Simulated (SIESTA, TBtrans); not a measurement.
# Green-function transport: 3 layers of MgO(001) between ordered FeCo, Co at both faces (100) leads (relaxed at zero bias, lead layers held), part 3 of 4

Aim: how much does the transmission of 3 layers of MgO(001) between ordered FeCo, Co at both faces (100) leads (relaxed at zero bias, lead layers held) hang on the level of theory, and what does each level cost? The current runs along the third cell vector; the first and last atoms are layers of the leads.

SIESTA 5.4.2 and TBtrans 5.4.2; PBE, numerical atomic orbitals (DZP), PseudoDojo norm-conserving files converted to PSML; other levels are named step by step (the session's first sound run).

So far. Step 3 (The electrode): SIESTA lists orbital radii in bohr. The longest on the lead's atoms, 6.58 bohr, is 3.48 Å, so two such orbitals overlap up to 6.96 Å; the nearest atoms of layers two apart are 10.20 Å apart. The projectors of the pseudopotentials let the Hamiltonian reach a little farther than the overlap. Step 4 (Self-consistent junction, 0 V, case PBE, DZP, periodic): This run is periodic; the leads' self-energies come in only at the next step.

**5. T(E) at 0 V, case PBE, DZP, periodic**

This step: PBE, numerical atomic orbitals (DZP), PseudoDojo norm-conserving files converted to PSML; Hamiltonian of the periodic cell between leads' self-energies (TBtrans 5.4.2).

T(E) comes from the Green function of the saved Hamiltonian with both leads attached, energy by energy.

File TBT.fdf:

```
TS.Voltage 0 eV
TBT.HS DEV.TSHS
%block TBT.k
  18 0 0 0.0
  0 18 0 0.0
  0 0 1 0.0
%endblock TBT.k
%block TBT.Contour.line
  from -1.02 eV to 1.02 eV
  delta 0.04 eV
  method mid-rule
%endblock TBT.Contour.line
TBT.T.Bulk true
TBT.DOS.Gf true
TBT.T.Eig 0
TBT.Elecs.Eta 0.0001 eV
%include DEV.fdf
```

On the command line:

```bash
$ OMP_NUM_THREADS=1 mpirun -n 4 tbtrans TBT.fdf > periodic.tbt0.out
```

The log of the run:

```text
[set-up: chosen lines alone; mixer, timer, moment and ruler lines and repeats of a warning are left out throughout]
                           *  WELCOME TO TBtrans  *
reinit: Reading from file TBT.fdf
reinit: System Label: DEV
tbt: Number of transport k-points = 164
tbt: Electronic temperature (reference)             =  300.0000 K
tbt: No applied bias
tbt:           >> Electrodes <<
tbt: >> Left
tbt:   Chemical shift                               =    0.000000 eV
tbt:   Electronic temperature                       =  300.000000 K
tbt:   Electrode self-energy imaginary Eta          =  0.1000E-03 eV
tbt: >> Right
tbt:   Chemical shift                               =    0.000000 eV
tbt:   Electronic temperature                       =  300.000000 K
tbt:   Electrode self-energy imaginary Eta          =  0.1000E-03 eV
ts:              >> TBtrans contour <<
 Left principal cell is perfect!
 Right principal cell is perfect!
Region (11): [A]-device
  [ 7 -- 17 ]
  [ 1 -- 6 ]
  [ 18 -- 23 ]
  [ 14 -- 17 ]
Region (3): [TRI] device region
tbt: [memory] sum of electrode and sparse: 9.698 MB
tbt: Estimated file size of DEV.TBT_UP.nc: 12.518 MB
[...]
Currents (ensure entire Fermi function window):
Left -> Right, V [V] / I [A]:  0.00000     V /  0.00000     A
Left -> Right, V [V] / P [W]:  0.00000     V /  0.00000     W
[...]
tbt: Estimated file size of DEV.TBT_DN.nc: 12.518 MB
[...]
Currents (ensure entire Fermi function window):
Left -> Right, V [V] / I [A]:  0.00000     V /  0.00000     A
Left -> Right, V [V] / P [W]:  0.00000     V /  0.00000     W
```

The job ended after 8.3 min (4 MPI ranks of Arm Neoverse V2, shared host; peak memory 0.29 GiB).

Numbers from this step:

```
transmission of spin up   : 0.01001
transmission of spin down : 3.65e-6
open channels, spin up    : 1.157
open channels, spin down  : 0.7736
conductance               : 0.005006 G₀
conductance per area      : 4.75e12 S/m²
thermopower               : -5.673 μV/K
```

Each spin. The transmission by energy, zero at the Fermi level:

```
energy (eV)       up     down
     -1.000  0.00632  0.00215
     -0.960  0.00392  0.00172
     -0.880  0.00484   4.4e-4
     -0.840  0.00330   7.4e-4
     -0.800  0.00416  0.00518
     -0.760  0.00634  0.00263
     -0.720  0.00451   9.6e-4
     -0.680  0.00464   8.8e-4
     -0.640  0.00488  0.00190
     -0.560  0.00560  0.00189
     -0.520  0.00576   8.4e-4
     -0.440  0.00642   5.1e-4
     -0.400  0.00683   2.1e-4
     -0.360  0.00711   3.9e-4
     -0.280  0.00782   1.1e-5
     -0.240  0.00813   2.7e-6
     -0.200  0.00838   1.1e-6
     -0.120  0.00905   9.9e-7
     -0.080  0.00940   1.9e-6
     -0.040  0.00969   3.6e-6
      0.000   0.0100   3.6e-6
      0.040   0.0103   4.9e-6
      0.080   0.0106   8.1e-6
      0.120   0.0109   9.4e-6
      0.200   0.0114   1.6e-5
      0.240   0.0117   1.7e-5
      0.280   0.0119   1.9e-5
      0.360   0.0124   2.8e-5
      0.400   0.0126   3.1e-5
      0.440   0.0128   3.9e-5
      0.520   0.0131   1.1e-4
      0.560   0.0133   1.3e-4
      0.640   0.0135   1.8e-4
      0.680   0.0136   1.1e-4
      0.720   0.0137   1.4e-4
      0.800   0.0138   2.9e-4
      0.840   0.0139   3.1e-4
      0.880   0.0139   2.2e-4
      0.960   0.0140   3.9e-4
      1.000   0.0140   6.0e-4
```

At the mean Fermi level; k in fractions of b1, b2. Transmission by k, spin up, the first 40 of 164 rows:

```
      k1       k2    weight         t
 -0.4444        0  0.006173   7.00e-4
 -0.3889        0  0.006173   7.47e-4
 -0.3333        0  0.006173   5.91e-4
 -0.2778        0  0.006173   1.33e-5
 -0.2222        0  0.006173  0.003882
 -0.1667        0  0.006173   0.02605
 -0.1111        0  0.006173   0.09365
-0.05556        0  0.006173    0.2122
       0        0  0.003086    0.2819
     0.5        0  0.003086  1.89e-10
 -0.4444  0.05556  0.006173   4.74e-4
 -0.3889  0.05556  0.006173   2.44e-4
 -0.3333  0.05556  0.006173   3.28e-4
 -0.2778  0.05556  0.006173   1.61e-5
 -0.2222  0.05556  0.006173  0.002861
 -0.1667  0.05556  0.006173   0.01908
 -0.1111  0.05556  0.006173   0.06909
-0.05556  0.05556  0.006173    0.1585
       0  0.05556  0.006173    0.2122
 0.05556  0.05556  0.006173    0.1585
  0.1111  0.05556  0.006173   0.06909
  0.1667  0.05556  0.006173   0.01908
  0.2222  0.05556  0.006173  0.002861
  0.2778  0.05556  0.006173   1.61e-5
  0.3333  0.05556  0.006173   3.28e-4
  0.3889  0.05556  0.006173   2.44e-4
  0.4444  0.05556  0.006173   4.74e-4
     0.5  0.05556  0.006173  0.003064
 -0.4444   0.1111  0.006173   1.37e-4
 -0.3889   0.1111  0.006173   1.39e-4
 -0.3333   0.1111  0.006173   1.52e-4
 -0.2778   0.1111  0.006173   7.72e-5
 -0.2222   0.1111  0.006173  0.001105
 -0.1667   0.1111  0.006173  0.008003
 -0.1111   0.1111  0.006173   0.02948
-0.05556   0.1111  0.006173   0.06909
       0   0.1111  0.006173   0.09365
 0.05556   0.1111  0.006173   0.06909
  0.1111   0.1111  0.006173   0.02948
  0.1667   0.1111  0.006173  0.008003
```

Mulliken DOS an atom, spin up over height of the atomic layer and energy from the Fermi level.

Values in states/eV, 22 rows by 8 columns, each cell a mean:
```
0.46 0.12 0.02 0.01 0.02 0.13 0.12 0.12
0.49 0.13 0.03 0.01 0.02 0.13 0.11 0.12
0.40 0.13 0.02 0.01 0.02 0.14 0.12 0.13
0.34 0.12 0.02 0.01 0.02 0.14 0.12 0.13
0.30 0.13 0.02 0.01 0.02 0.16 0.14 0.15
0.31 0.13 0.02 0.01 0.02 0.16 0.14 0.14
0.31 0.12 0.02 0.00 0.02 0.16 0.14 0.16
0.31 0.12 0.02 0.00 0.02 0.15 0.13 0.15
0.32 0.12 0.02 0.00 0.02 0.15 0.12 0.15
0.34 0.13 0.02 0.00 0.02 0.16 0.12 0.15
0.38 0.15 0.02 0.00 0.02 0.16 0.12 0.15
0.38 0.15 0.02 0.00 0.02 0.17 0.13 0.15
0.37 0.15 0.02 0.00 0.02 0.17 0.13 0.15
0.39 0.16 0.02 0.00 0.02 0.18 0.14 0.15
0.41 0.17 0.02 0.00 0.02 0.19 0.14 0.16
0.42 0.18 0.02 0.00 0.02 0.20 0.16 0.17
0.44 0.21 0.02 0.00 0.02 0.21 0.17 0.17
0.48 0.26 0.02 0.00 0.02 0.24 0.19 0.17
0.53 0.38 0.02 0.00 0.02 0.53 0.43 0.30
0.98 1.04 0.03 0.01 0.03 0.72 0.51 0.28
1.39 1.49 0.05 0.01 0.05 1.10 0.72 0.37
1.89 2.45 0.07 0.01 0.05 1.51 0.89 0.58
```
Columns: height of the atomic layer (Å) from 9.30 to 22.0 (not evenly spaced); rows upwards: energy from the Fermi level (eV) from -1 to 1.

At the mean Fermi level; k in fractions of b1, b2. Transmission by k, spin down, the first 40 of 164 rows:

| k1 | k2 | weight | t |
| --- | --- | --- | --- |
| -0.4444 | 0 | 0.006173 | 1.06e-6 |
| -0.3889 | 0 | 0.006173 | 1.45e-5 |
| -0.3333 | 0 | 0.006173 | 2.80e-5 |
| -0.2778 | 0 | 0.006173 | 1.91e-11 |
| -0.2222 | 0 | 0.006173 | 5.49e-11 |
| -0.1667 | 0 | 0.006173 | 6.55e-7 |
| -0.1111 | 0 | 0.006173 | 1.24e-4 |
| -0.05556 | 0 | 0.006173 | 2.24e-5 |
| 0 | 0 | 0.003086 | 2.34e-8 |
| 0.5 | 0 | 0.003086 | 5.45e-7 |
| -0.4444 | 0.05556 | 0.006173 | 3.88e-6 |
| -0.3889 | 0.05556 | 0.006173 | 1.14e-5 |
| -0.3333 | 0.05556 | 0.006173 | 7.45e-6 |
| -0.2778 | 0.05556 | 0.006173 | 4.75e-12 |
| -0.2222 | 0.05556 | 0.006173 | 7.83e-12 |
| -0.1667 | 0.05556 | 0.006173 | 1.97e-7 |
| -0.1111 | 0.05556 | 0.006173 | 1.04e-5 |
| -0.05556 | 0.05556 | 0.006173 | 9.88e-7 |
| 0 | 0.05556 | 0.006173 | 2.24e-5 |
| 0.05556 | 0.05556 | 0.006173 | 9.88e-7 |
| 0.1111 | 0.05556 | 0.006173 | 1.04e-5 |
| 0.1667 | 0.05556 | 0.006173 | 1.97e-7 |
| 0.2222 | 0.05556 | 0.006173 | 7.83e-12 |
| 0.2778 | 0.05556 | 0.006173 | 4.75e-12 |
| 0.3333 | 0.05556 | 0.006173 | 7.45e-6 |
| 0.3889 | 0.05556 | 0.006173 | 1.14e-5 |
| 0.4444 | 0.05556 | 0.006173 | 3.88e-6 |
| 0.5 | 0.05556 | 0.006173 | 3.45e-7 |
| -0.4444 | 0.1111 | 0.006173 | 5.32e-6 |
| -0.3889 | 0.1111 | 0.006173 | 8.08e-6 |
| -0.3333 | 0.1111 | 0.006173 | 7.72e-7 |
| -0.2778 | 0.1111 | 0.006173 | 2.01e-12 |
| -0.2222 | 0.1111 | 0.006173 | 2.38e-12 |
| -0.1667 | 0.1111 | 0.006173 | 6.71e-8 |
| -0.1111 | 0.1111 | 0.006173 | 9.05e-7 |
| -0.05556 | 0.1111 | 0.006173 | 1.04e-5 |
| 0 | 0.1111 | 0.006173 | 1.24e-4 |
| 0.05556 | 0.1111 | 0.006173 | 1.04e-5 |
| 0.1111 | 0.1111 | 0.006173 | 9.05e-7 |
| 0.1667 | 0.1111 | 0.006173 | 6.71e-8 |

Mulliken DOS an atom, spin down over height of the atomic layer and energy from the Fermi level.

log10 of the mean of each cell in states/eV. Values, 12 rows by 8 columns:
```
 0.3 -0.2 -2.2 -2.7 -2.2 -0.2  0.1  0.1
 0.2 -0.2 -2.2 -2.7 -2.3 -0.3  0.0  0.2
 0.3 -0.1 -2.3 -2.9 -2.2 -0.3  0.0  0.2
-0.2 -0.5 -2.5 -3.1 -2.4 -0.5 -0.3 -0.1
-0.5 -0.7 -2.8 -3.5 -2.8 -0.7 -0.6 -0.4
-0.9 -0.9 -3.2 -3.8 -3.4 -1.0 -1.1 -0.7
-1.3 -0.5 -2.0 -3.0 -3.6 -1.3 -1.6 -1.0
-1.8 -1.3 -3.3 -3.8 -3.4 -1.5 -1.9 -1.3
 0.4  0.8 -1.1 -2.4 -1.8  0.0 -0.9 -0.5
 0.4  1.5 -0.4 -1.5 -1.9  0.0 -0.6 -0.4
-0.7 -0.2 -1.8 -3.0 -2.0 -0.3 -0.7 -0.5
-0.5 -0.4 -1.8 -3.0 -1.7 -0.3 -0.5 -0.4
```
Columns: height of the atomic layer (Å) from 9.30 to 22.0 (not evenly spaced); rows upwards: energy from the Fermi level (eV) from -1 to 1.

Each spin. Open channels of the lead against energy, zero at the Fermi level:

```
energy (eV)     up   down
     -1.000   1.20  0.986
     -0.960   1.09  0.937
     -0.880  0.947  0.838
     -0.840  0.904  0.838
     -0.800  0.928  0.875
     -0.720  0.941  0.567
     -0.680  0.941  0.320
     -0.640  0.966  0.283
     -0.560  0.978  0.185
     -0.520  0.978  0.173
     -0.440   1.00  0.160
     -0.400   1.03  0.222
     -0.360   1.07  0.213
     -0.280   1.11  0.213
     -0.240   1.11  0.299
     -0.200   1.07  0.336
     -0.120   1.14  0.447
     -0.080   1.16  0.570
     -0.040   1.13  0.595
      0.000   1.16  0.774
      0.040   1.16  0.866
      0.080   1.16   1.09
      0.120   1.17   1.34
      0.200   1.14   1.83
      0.240   1.19   2.01
      0.280   1.19   2.08
      0.360   1.19   2.34
      0.400   1.24   2.44
      0.440   1.24   2.45
      0.520   1.22   2.43
      0.560   1.19   2.46
      0.640   1.24   2.31
      0.680   1.23   2.22
      0.720   1.23   2.22
      0.800   1.23   2.32
      0.840   1.23   2.06
      0.880   1.21   2.00
      0.960   1.23   1.73
      1.000   1.23   1.66
```

The conductance is 0.00501 G0. The thermopower is negative, since T(E) rises through the Fermi level. By hand: With G0 = 2e²/h = 77.48 µS, G = 0.00501 × 77.48 µS = 0.388 µS, a resistance of 2.58 MΩ a cell. Mott's formula S = −(π²k²T/3e) d ln T/dE has the factor 7.33 µV/K × eV at 300 K; T(−0.05 eV) = 0.009623 and T(+0.05 eV) = 0.01040 give a slope of 0.777 per eV and S ≈ -5.70 µV/K, against -5.67 from the full integral. Per area that is a resistance of 0.210 Ω µm². The largest transmission for spin up lies at normal incidence, 0.28. The largest transmission for spin down lies at k = (-0.11, 0.00), 1.2e-4.

**6. The junction at zero bias, case basis SZP**

This step: PBE, numerical atomic orbitals (SZP), PseudoDojo norm-conserving files converted to PSML; periodic run of the junction (SIESTA 5.4.2).

Changed here: basis SZP. A smaller basis is cheaper as a rule and a larger one more complete; the conductance shows what that is worth. The electrode was run again at this level first.

File DEV.fdf:

```
SystemLabel DEV
NumberOfAtoms 23
NumberOfSpecies 4
%block ChemicalSpeciesLabel
  1 26 Fe
  2 27 Co
  3 8 O
  4 12 Mg
%endblock ChemicalSpeciesLabel
LatticeConstant 1.0 Ang
%block LatticeVectors
  2.857000 0.000000 0.000000
  0.000000 2.857000 0.000000
  0.000000 0.000000 31.216000
%endblock LatticeVectors
AtomicCoordinatesFormat Ang
%block AtomicCoordinatesAndAtomicSpecies
  0.000000 0.000000 0.714250 1
  1.428500 1.428500 2.142750 2
  0.000000 0.000000 3.571250 1
  1.428500 1.428500 4.999750 2
  0.000000 0.000000 6.428250 1
  1.428500 1.428500 7.856750 2
  0.000000 -0.000000 9.297407 1
  1.428500 1.428500 10.580818 2
  1.428500 1.428500 12.744744 3
  -0.000000 -0.000000 12.699202 4
  -0.000000 -0.000000 14.901803 3
  1.428500 1.428500 14.912992 4
  1.428500 1.428500 17.063910 3
  -0.000000 0.000000 17.129902 4
  1.428500 1.428500 19.237292 2
  -0.000000 -0.000000 20.504308 1
  1.428500 1.428500 21.980265 2
  0.000000 0.000000 23.359250 1
  1.428500 1.428500 24.787750 2
  0.000000 0.000000 26.216250 1
  1.428500 1.428500 27.644750 2
  0.000000 0.000000 29.073250 1
  1.428500 1.428500 30.501750 2
%endblock AtomicCoordinatesAndAtomicSpecies
%block DM.InitSpin
  1 2.60
  2 1.80
  3 2.60
  4 1.80
  5 2.60
  6 1.80
  7 2.60
  8 1.80
  15 1.80
  16 2.60
  17 1.80
  18 2.60
  19 1.80
  20 2.60
  21 1.80
  22 2.60
  23 1.80
%endblock DM.InitSpin
XC.Functional GGA
XC.Authors PBE
PAO.BasisSize SZP
PAO.EnergyShift 0.01 Ry
PAO.SplitNorm 0.15
Mesh.Cutoff 300 Ry
ElectronicTemperature 300 K
Spin polarized
MaxSCFIterations 200
SCF.MustConverge true
SCF.DM.Tolerance 0.0001
SCF.H.Tolerance 0.001 eV
SCF.Mixer.Method Pulay
SCF.Mixer.Weight 0.05
SCF.Mixer.History 10
WriteMullikenPop 1
%block kgrid.MonkhorstPack
  10 0 0 0.0
  0 10 0 0.0
  0 0 2 0.0
%endblock kgrid.MonkhorstPack
%block TS.Elecs
  Left
  Right
%endblock TS.Elecs
%block TS.Elec.Left
  HS ELEC.TSHS
  DM-init bulk
  chemical-potential Left
  semi-inf-direction -A3
  electrode-position 1
  bulk true
  Eta 0.0001 eV
  Out-of-core true
  tbt.Out-of-core false
%endblock TS.Elec.Left
%block TS.Elec.Right
  HS ELEC.TSHS
  DM-init bulk
  chemical-potential Right
  semi-inf-direction +A3
  electrode-position end -1
  bulk true
  Eta 0.0001 eV
  Out-of-core true
  tbt.Out-of-core false
%endblock TS.Elec.Right
%block TS.ChemPots
  Left
  Right
%endblock TS.ChemPots
%block TS.ChemPot.Left
  mu V/2
  contour.eq
    begin
      C-Left
      T-Left
    end
%endblock TS.ChemPot.Left
%block TS.Contour.C-Left
  part circle
  from -120.0 eV + V/2 to -10 kT + V/2
  points 40
  method g-legendre
%endblock TS.Contour.C-Left
%block TS.Contour.T-Left
  part tail
  from prev to inf
  points 10
  method g-fermi
%endblock TS.Contour.T-Left
%block TS.ChemPot.Right
  mu -V/2
  contour.eq
    begin
      C-Right
      T-Right
    end
%endblock TS.ChemPot.Right
%block TS.Contour.C-Right
  part circle
  from -120.0 eV - V/2 to -10 kT - V/2
  points 40
  method g-legendre
%endblock TS.Contour.C-Right
%block TS.Contour.T-Right
  part tail
  from prev to inf
  points 10
  method g-fermi
%endblock TS.Contour.T-Right
TS.Elecs.Neglect.Principal true
TS.Contours.Eq.Pole 2.5 eV
%block TS.Contours.nEq
  neq
%endblock TS.Contours.nEq
%block TS.Contour.nEq.neq
  part line
  from -|V|/2 - 5 kT to |V|/2 + 5 kT
  delta 0.02 eV
  method mid-rule
%endblock TS.Contour.nEq.neq
Diag.ParallelOverK true
SaveElectrostaticPotential true
DM.UseSaveDM true
SolutionMethod diagon
TS.HS.Save true
```

On the command line:

```bash
$ OMP_NUM_THREADS=1 mpirun -n 4 siesta DEV.fdf > szp.scf0.out
```

The log of the run:

```text
[...]
initatomlists: Number of atoms, orbitals, and projectors:     23   272   369
siesta: k-grid: Number of k-points = 116
Attempting to read DM from file... Failed...
InitMesh: MESH = 30 x 30 x 360 = 324000
[...]
iscf     Eharris(eV)        E_KS(eV)     FreeEng(eV)     dDmax    Ef(eV) dHmax(eV)
[...]
scf:   33   -70938.898062   -70938.898053   -70938.912474  0.000035 -3.407914  0.003440
   scf:   34   -70938.898093   -70938.898073   -70938.912478  0.000089 -3.407724  0.001875
   scf:   35   -70938.898095   -70938.898084   -70938.912479  0.000053 -3.407603  0.001111
   scf:   36   -70938.898084   -70938.898084   -70938.912479  0.000009 -3.407610  0.000805
[...]
SCF Convergence by DM+H criterion
max |DM_out - DM_in|         :     0.0000085691
max |H_out - H_in|      (eV) :     0.0008048508
SCF cycle converged after 36 iterations
siesta:         Total =  -70938.898084
siesta:         Fermi =      -3.407610
Job completed
```

The job ended after 3.1 min (4 MPI ranks; peak memory 1 GiB).

Numbers from this step:

```
free energy  : -70938.9125 eV
Fermi energy : -3.408 eV
orbitals     : 272
```

Mulliken moment by atom:

| atom | Mulliken moment (μB) |
| --- | --- |
| Fe1 | 2.94 |
| Co2 | 1.77 |
| Fe3 | 2.94 |
| Co4 | 1.76 |
| Fe5 | 2.93 |
| Co6 | 1.69 |
| Fe7 | 2.80 |
| Co8 | 1.71 |
| O9 | 0.02 |
| Mg10 | -0.05 |
| O11 | 0.00 |
| Mg12 | 0.01 |
| O13 | 0.02 |
| Mg14 | -0.05 |
| Co15 | 1.72 |
| Fe16 | 2.81 |
| Co17 | 1.69 |
| Fe18 | 2.91 |
| Co19 | 1.75 |
| Fe20 | 2.94 |
| Co21 | 1.77 |
| Fe22 | 2.94 |
| Co23 | 1.77 |

The largest force on an atom between the electrode layers is 0.45 eV/Å.

(Part 3 of 4 ends here.)

[Logs are printed without paths, hosts, clocks, repeated set-up lines and the standing remarks that a program may print on its own settings, such as how far it seeks lower states.]

[Hosts, paths, dates, database ids (printed as entryN), source tags and the programs' standing remarks are cut or masked in the printed files.]

[The hand estimate by Mott's formula is printed only where it lies within 25 % of the full integral.]
